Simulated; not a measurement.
## BN (honeycomb monolayer): G0W0 under other settings

A base run on BN (honeycomb monolayer), then changed inputs.

Main program and level: unnamed code; G0W0 on PBE, plane waves, PAW.

## 1. The structure

The cell holds 2 atoms: 1 B and 1 N. Cell: a = 2.512 Å, b = 2.512 Å, c = 23.200 Å, α = 90.0°, β = 90.0°, γ = 120.0°. Vacuum lies along c.

As a file:

```
B N
1.0
     2.51197    0.00000    0.00000
    -1.25598    2.17543    0.00000
     0.00000    0.00000   23.20000
B N
1 1
Cartesian
  0.0000 1.4503 11.6000
  1.2560 0.7251 11.6000
```

The structure was relaxed with PBE. The runs that relaxed it are not among those shown. The default PAW set here is soft_2. Its files were made with PBE. The Coulomb interaction is cut off across the vacuum.

## 2. The base run: 6×6×1 mesh, 154 empty bands, screening to 66 eV

Now the one-shot GW correction: screening in the RPA, then the self-energy of the levels asked for.

Contents of input.yaml:

```yaml
crystal:
  lattice:
    - [2.511967239, 0.0, 0.0]
    - [-1.2559836195, 2.1754274424, 0.0]
    - [0.0, 0.0, 23.2]
  atoms:
    - { symbol: B, position: [0.3333333333, 0.6666666667, 0.4999995867] }
    - { symbol: "N", position: [0.6666666667, 0.3333333333, 0.5000004133] }
  periodic: [true, true, false]
kpoints:
  mp_grid: { grid: [6, 6, 1] }
hamiltonian:
  xc: pbe
scf:
  occupations: { method: fixed }
gw:
  n_empty_bands: 154
  ecut_chi: 66.0
  qp_bands: [v2, c2]
  qp_kpoints: band_edges
  screening: { model: contour_deformation }
```

Command:

```console
> dft run input.yaml --threads 3 --pin off --max-ram 92160MiB --backend cuda --events-out ev --progress --plain --runs-dir out --devices 1 --max-vram 13GiB
```

Numbers of over 12 decimals in the logs are rounded to 6 here.

Log:

```text
Warning: the atoms were moved onto the symmetric positions of the space group found under crystal.symmetry.tolerance 1.0e-5 (fractional; no operation is sought that the atoms, as they stand in a round, miss by more than twice it, and no atom is moved by as much as it), and the run uses the moved positions. Before a round's move an operation carried an atom to 1.92e-5 Å from where it should land, the largest such dist [...]
GPUs: using 1 of 1 available (devices: 1).
Engine: dft, x86_64-unknown-linux-gnu
Pseudopotentials: kind: paw
Pseudopotential: B, paw, valence charge 3, recommended cutoff 420 eV (normal), B.paw
Pseudopotential: N, paw, valence charge 5, recommended cutoff 420 eV (normal), N.paw
Functional definition: PBE
  parameter kappa = 0.804
  parameter beta = 0.066725
  exchange = pbe_x(kappa = kappa, mu = beta*pi^2/3)
  correlation = pbe_c(beta = beta)
device memory: the entry about to start is reckoned to put 0.9 GiB on a device that reports 46.3 GiB free (of which the cap on the GPU budget leaves the run 13.0 GiB)
GPU FFT provider: cuFFT
GPU libraries: cuBLAS 13.8.2, cuFFT 12.4.0, cuSOLVER 12.3.4
Crystal: 2 atoms, lattice volume = 126.779 Å³
Basis set: ecut = 420 eV, 2471 PW (Γ)
Bands: 8, of which v1, the nominal top of the filled ones, is band 4 counted from 1 (3 counted from 0)
Symmetry: 12 space group operations
Space group: P-6m2 (ITA 187), of the structure as read, at distance tolerance 5.0e-5 Å
k-points: 7 of 36 (time reversal used)
Non-local potential: B, projectors of the file, l = 0: 2, l = 1: 2, l = 2: 1
Non-local potential: N, projectors of the file, l = 0: 2, l = 1: 2, l = 2: 1
PAW form: soft (Blöchl's): semilocal exchange-correlation on the pseudo side does not see the compensation charge
PAW one-centre angular grid: B, 110 points (default); XC on 64 Gauss nodes
PAW one-centre angular grid: N, 110 points (default); XC on 64 Gauss nodes
Initial density: superposition of atomic densities (neutral atoms: chi_scale 0, normalization atom), corrected by the library's trained network
Initial wavefunctions: pseudopotential atomic-orbital guess
GPU buffer pool allocated for 51840 grid points (all kernels)
GPU transforms: local potential and band sums: pruned to the plane-wave sphere, on 18×18×160
Functional: x = pbe(κ = 0.804, μ = 0.219515), c = pbe(β = 0.066725)
SCF iter   1: F=—  HF=-542.426093 eV  |F-HF|=—  |Δ(HF+E_count)|=         —  Δρ=1.71e-3  dr2=1.67e-3  ethr=1.77e-3  ⟨swp⟩=6.0  Hψ=399  notcnv=0  defer=14
preconditioner: auto → none  [insulator: Δε(μ)=4.567 eV  Ē_g=15.789 eV  n_scr=12 (ndim 8)  ℏωp=9.3 eV  f_vac=0.814  ε∞_Penn≈1.3]
SCF iter   2: F=—  HF=-542.426891 eV  |F-HF|=—  |Δ(HF+E_count)|=   7.97e-4  Δρ=7.65e-4  dr2=3.47e-4  ethr=2.09e-5  ⟨swp⟩=4.6  Hψ=181  notcnv=0  defer=14
[...]
E_local      = -5820.636861  (includes V_loc(G=0)·N_el)
  E_nonlocal   = 57.704067
  E_hartree    = 2806.787348
  E_xc         = -91.994570
  E_vxc        = -114.100298  (∫ρ·V_xc dr)
  E_paw        = -206.757974  (= ΣΔE_a)
  E_vpaw       = -22.775170  (= ΣTr[D̂ρ^β])
  E_aug_tail   = 0.000100  (compensation charges beyond the density's cutoff)
  E_ewald      = 2529.706282
  E_smearing   = -0.000000  (= −TS)
  E_closure    = 0.000000  (closes the sum)
  Σ components = -542.427187   (vs F -542.427187, Δ=0.00e0)
--- Band table (eV; the first three rows and the last of 7) ---
  k-point 0: bands = ["-23.4328", "-11.0213", "-7.1713", "-7.1713", "-1.1242 (-1.1244°)", "-0.2293 (-0.2438°)", "0.4768", "0.7654"]
  k-point 1: bands = ["-22.9099", "-10.3164", "-9.1332", "-8.0506", "-0.2352 (-0.2354°)", "0.6051 (0.5942°)", "1.3598", "1.6104"]
  k-point 2: bands = ["-21.5065", "-12.6773", "-9.3967", "-8.3866", "1.1956", "2.2145 (2.2145°)", "3.4701", "3.9110"]
  k-point 6: bands = ["-19.8048", "-13.6801", "-12.9751", "-5.8206", "-1.1548", "6.5313", "7.4601", "8.7550"]
  ° read free of the cell's end (the report's vacuum.weakly_bound_levels)
--- G₀W₀: contour deformation, 5 samples at zero and on the imaginary axis and 2 off it, 36 q-points, 154 empty bands' worth ---
  eigenvalues of the whole cell's RPA ε∞ on this k-mesh (on a slab, of 1 + 4πα/V) = 1.0827, 1.5206, 1.5206; static W/v taken at q = 0 is 0.770910
  gw.qp_kpoints: band_edges: 6 of 7 stored k-points solved, in 2 passes; an edge of the gap read off the rows below is read off those points alone
    valence top: of the k-points left out ik 4 came nearest to being solved in a further pass, in band 4 (counted from 1, as in the quasiparticle table): it holds the edge there only if its correction is more favourable than any solved in that band by at least 3.163 eV; those differ by 0.370 eV
    conduction bottom: of the k-points left out ik 4 came nearest to being solved in a further pass, in band 6 (counted from 1, as in the quasiparticle table): it holds the edge there only if its correction is more favourable than any solved in that band by at least 2.623 eV; those differ by 1.466 eV
    ik  band        ε_KS         Σx   Σc(E_QP)       V_xc       Z   E_QP_lin       E_QP  E_QP is
     0     3     -7.1713   -23.6031     3.3974   -19.1550  0.7992    -8.2371    -8.2219  root
     0     4     -7.1713   -23.6031     3.3974   -19.1550  0.7992    -8.2371    -8.2219  root
     0     5     -1.1242    -1.4726    -1.7373    -3.8385  0.9033    -0.4922    -0.4956  root
     0     6     -0.2293    -0.5873    -0.8820    -1.7868  0.9403     0.0888     0.0882  root
     1     3     -9.1332   -23.5259     3.8301   -18.4389  0.7815   -10.4188   -10.3902  root
     1     4     -8.0506   -23.4105     3.5679   -18.7157  0.7926    -9.1968    -9.1775  root
     1     5     -0.2352    -1.4461    -1.7570    -3.8495  0.9012     0.4150     0.4112  root
     1     6      0.6051    -0.7909    -0.9785    -2.1569  0.9337     0.9935     0.9925  root
[...]
6     3    -12.9751   -23.8989     5.0640   -17.2979  0.7320   -14.5826   -14.5121  root
     6     4     -5.8206   -20.6087     2.4512   -17.1724  0.7942    -6.8187    -6.8056  root
     6     5     -1.1548    -6.0508    -3.8158   -11.4591  0.8159     0.4750     0.4378  root
     6     6      6.5313    -2.4714    -3.2397    -6.7880  0.8760     7.5185     7.6082  root
[key lines of the parts left out:]
SCF converged after 7 iterations
Free energy (F): -542.427187 eV
Fermi energy:    -5.820562 eV
```

The job ended after 14 s (1 × NVIDIA H100 80GB HBM3 (shared by 6 runs) with 3 threads of AMD EPYC 7R13 (Zen 3), shared host; peak memory 1.1 GiB; 12 s of CPU time).

This step gave:

```yaml
bands_summed: 158
plane_waves_in_the_screening_matrix: 169
q_points_in_the_mesh: 36
g0w0_gap_on_the_mesh: 6.310 eV
k_of_the_valence_top: 0.3333, 0.3333, 0
k_of_the_conduction_bottom: 0, 0, 0
starting_gap_on_the_mesh: 4.666 eV
z_at_the_valence_top: 0.7942
z_at_the_conduction_bottom: 0.9033
least_direct_g0w0_gap_on_the_computed_points: 7.243 eV
```

The gap on the mesh goes from 4.67 eV to 6.31 eV, a correction of +1.64 eV, though a band edge has moved to another state.

## 3. Variant: taller cell

The cell differs from the one that the last finished run ended in (c 23.200 → 35.200 Å).

Contents of input.yaml:

```yaml
crystal:
  lattice:
    - [2.511967239, 0.0, 0.0]
    - [-1.2559836195, 2.1754274424, 0.0]
    - [0.0, 0.0, 35.2]
  atoms:
    - { symbol: B, position: [0.3333333333, 0.6666666667, 0.4999997276] }
    - { symbol: "N", position: [0.6666666667, 0.3333333333, 0.5000002724] }
  periodic: [true, true, false]
kpoints:
  mp_grid: { grid: [6, 6, 1] }
hamiltonian:
  xc: pbe
scf:
  occupations: { method: fixed }
gw:
  n_empty_bands: 234
  ecut_chi: 66.0
  qp_bands: [v2, c2]
  qp_kpoints: band_edges
  screening: { model: contour_deformation }
```

Log:

```text
[...]
GPUs: using 1 of 1 available (devices: 1).
[...]
GPU FFT provider: cuFFT
GPU libraries: cuBLAS 13.8.2, cuFFT 12.4.0, cuSOLVER 12.3.4
Crystal: 2 atoms, lattice volume = 192.354 Å³
Basis set: ecut = 420 eV, 3771 PW (Γ)
Bands: 8, of which v1, the nominal top of the filled ones, is band 4 counted from 1 (3 counted from 0)
[... 1 set-up line as in the run before ...]
[...]
k-points: 7 of 36 (time reversal used)
[...]
GPU buffer pool allocated for 77760 grid points (all kernels)
[...]
SCF iter   1: F=—  HF=-542.425786 eV  |F-HF|=—  |Δ(HF+E_count)|=         —  Δρ=1.39e-3  dr2=1.56e-3  ethr=1.77e-3  ⟨swp⟩=6.1  Hψ=404  notcnv=0  defer=10
[...]
SCF iter   6: F=-542.427104 eV  HF=-542.427104 eV  |F-HF|=2.48e-8  |Δ(HF+E_count)|=   2.32e-7  Δρ=3.22e-6  dr2=1.18e-8  ethr=1.25e-9  ⟨swp⟩=12.9  Hψ=450  notcnv=0
SCF 1 converged in 6 iterations: F = -542.427104 eV  dr2 = 1.18e-8
[...]
NSCF: frozen V_eff on 7 k-points
[...]
G₀W₀ screening: q 1/7
[... further progress lines ...]
SCF converged after 6 iterations
Free energy (F): -542.427104 eV
[...]
Internal energy: -542.427104 eV  (E = F + TS)
E sigma→0 (E₀):  -542.427104 eV
Fermi energy:    -5.820790 eV
[...]
--- Band table (eV; the first three rows and the last of 7) ---
[...]
° read free of the cell's end (the report's vacuum.weakly_bound_levels)
[...]
bands read: the sum over 238 bands ends inside a degenerate multiplet in 1 slot, whose members it reads at an even weight; the widest, k=0: bands 238 to 239 (counted from 1) at 1/2 each
[...]
0     3     -7.1716   -23.6032     3.3956   -19.1553  0.7992    -8.2392    -8.2239  root
     0     4     -7.1716   -23.6032     3.3956   -19.1553  0.7992    -8.2392    -8.2239  root
     0     5     -1.1227    -1.4755    -1.7402    -3.8428  0.9032    -0.4921    -0.4955  root
     0     6     -0.2366    -0.5429    -0.8258    -1.6506  0.9436     0.0457     0.0452  root
     1     3     -9.1334   -23.5259     3.8287   -18.4388  0.7815   -10.4206   -10.3918  root
     1     4     -8.0509   -23.4106     3.5663   -18.7158  0.7926    -9.1986    -9.1793  root
     1     5     -0.2336    -1.4489    -1.7599    -3.8539  0.9011     0.4152     0.4114  root
     1     6      0.6008    -0.7489    -0.9334    -2.0399  0.9364     0.9593     0.9584  root
[...]
6     3    -12.9752   -23.8989     5.0636   -17.2978  0.7321   -14.5832   -14.5127  root
     6     4     -5.8208   -20.6087     2.4496   -17.1726  0.7942    -6.8204    -6.8073  root
     6     5     -1.1551    -6.0509    -3.8175   -11.4593  0.8159     0.4730     0.4359  root
     6     6      6.5312    -2.4715    -3.2416    -6.7884  0.8748     7.5139     7.6064  root
```

Run time: 14 s. Hardware: 1 × NVIDIA H100 80GB HBM3 (shared by 6 runs) with 3 threads; peak memory 1.2 GiB; 9.2 s of CPU time.

The G0W0 gap on the mesh is 6.312 eV.

Against the base:

| setting | base | variant |
| --- | --- | --- |
| empty bands | 154 | 234 |
| cell height (Å) | 23.2 | 35.2 |

| quantity | variant | base |
| --- | --- | --- |
| starting gap on the mesh | 4.666 | 4.666 |
| G0W0 gap on the mesh | 6.312 | 6.310 |
| least direct G0W0 gap on the computed points | 7.243 | 7.243 |
| Z at the valence top | 0.794 | 0.794 |
| Z at the conduction bottom | 0.903 | 0.903 |

## 4. Results

```json
{
 "base": "6.31 eV, 14 s",
 "taller cell": "6.31 eV, 14 s"
}
```

Taller cell: the gap moves by +0.002 eV. The variant differs from the base in empty bands and cell height together, so the change can't be laid to one of them. All runs here use a coarse mesh and modest cutoffs; they test settings and are not final values. The mesh in the plane is coarse for a sheet; gap and any exciton binding can still move on denser ones.

[Paths, hosts, dates, memory and timing lines, banners, echoed tables and standing remarks are left out of the program output.]

[Logs are printed without paths, hosts, clocks, repeated set-up lines and the standing remarks that a program may print on its own settings, such as how far it seeks lower states.]

[Runs of the session that timed out or met a known fault of the program may be left out.]

[Cells called generated may have been cut or substituted from an entry of the Crystallography Open Database or the Materials Project.]

[Hosts, paths, dates, database ids (printed as entryN), source tags and the programs' standing remarks are cut or masked in the printed files.]
